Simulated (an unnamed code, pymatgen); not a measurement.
**From a powder pattern to the unit cell**

Radiation: neutrons of λ = 1 Å. One phase. It contains Ta, Te and S. Its calculated density is 8.64 g/cm³.

Calculated pattern (pymatgen): kinematic powder neutron diffraction, constant wavelength, bound coherent scattering lengths of natural elements, Lorentz factor 1/(sin² θ cos θ), nuclear scattering alone, isotropic B of 0.71 Å² (Ta), 0.8 Å² (Te) and 1.2 Å² (S). In this Laue class inequivalent planes fall at the same angle; a line is named by one strong member, which may differ between radiations. Listed are lines of intensity 1 or more between 0° and 40°.

```
2θ (°)      I
 5.745   88.3
11.504    5.7
17.292    2.0
17.583    9.4
17.898   24.3
19.968   72.6
22.105   50.0
23.125    3.2
23.347  100.0
26.099    4.1
27.586    1.7
29.020   16.2
30.514   78.8
30.736   43.7
31.076   17.2
32.385    2.8
32.710    4.1
35.283    2.6
35.434    2.3
35.599    5.9
35.807   14.6
36.736   20.4
37.573    4.0
38.001   16.4
38.633    6.8
38.773   34.5
```

**Task.** Index the lines, give the cell and say what the absences tell of the space group.

A cell with hexagonal axes accounts for every line: 1/d² = 4(h² + hk + k²)/(3a²) + l²/c². Least squares over the listed lines gives 4/(3a²) = 0.092328 and 1/c² = 0.001116 Å⁻².

```
2θ (°)  1/d² obs     hkl  1/d² calc
 5.745   0.01005     003    0.01004
11.504   0.04018     006    0.04018
17.292   0.09040     009    0.09040
17.583   0.09344     101    0.09344
17.898   0.09679     012    0.09679
19.968   0.12023     015    0.12023
22.105   0.14701     107    0.14701
23.125   0.16070  0 0 12    0.16070
23.347   0.16376     018    0.16375
26.099   0.20393  1 0 10    0.20393
27.586   0.22737  0 1 11    0.22736
29.020   0.25110  0 0 15    0.25110
30.514   0.27699     110    0.27698
30.736   0.28094  1 0 13    0.28093
31.076   0.28703     113    0.28703
32.385   0.31106  0 1 14    0.31106
32.710   0.31717     116    0.31716
35.283   0.36738     119    0.36738
```

(The table shows the first 18 lines; the rest index alike.) Cell: a = 3.8002 Å, c = 29.9343 Å; volume 374.4 Å³.

All indices obey -h+k+l=3n, so the lattice is rhombohedrally centred (R). The space group sets no further condition on zones or rows. Absences alone leave R3, R-3, R32, R3m and R-3m; intensities must choose among them.

The cell's mass is ρV/1.6605 = 1947 u, which 3 × Ta2Te2S (649.16 u each) matches.

Structure used (Ta2Te2S, R-3m (no. 166)):

| site | atom | x | y | z |
| --- | --- | --- | --- | --- |
| 6c | Ta | 2/3 | 1/3 | 0.7052 |
| 6c | Te | 0 | 0 | 0.7670 |
| 3a | S | 0 | 0 | 0 |

The structure is made up (other elements in a known structure type) and was relaxed with DFT (PBE) in that symmetry; it need not be stable.

Run times and hardware (Ta2Te2S), all on 4 threads of Arm Neoverse V2, shared host:

| program | run | level | atoms | k-mesh | cutoff | wall time |
| --- | --- | --- | --- | --- | --- | --- |
| pymatgen | neutron powder pattern | – | – | – | – | 1.1 s |
| unnamed code | cell relaxation | PBE | 5 | 8×8×8 | 420 eV | 39 s |

[Logs are printed without paths, hosts, clocks, repeated set-up lines and the standing remarks that a program may print on its own settings, such as how far it seeks lower states.]

[A formula made up here can match a known compound.]
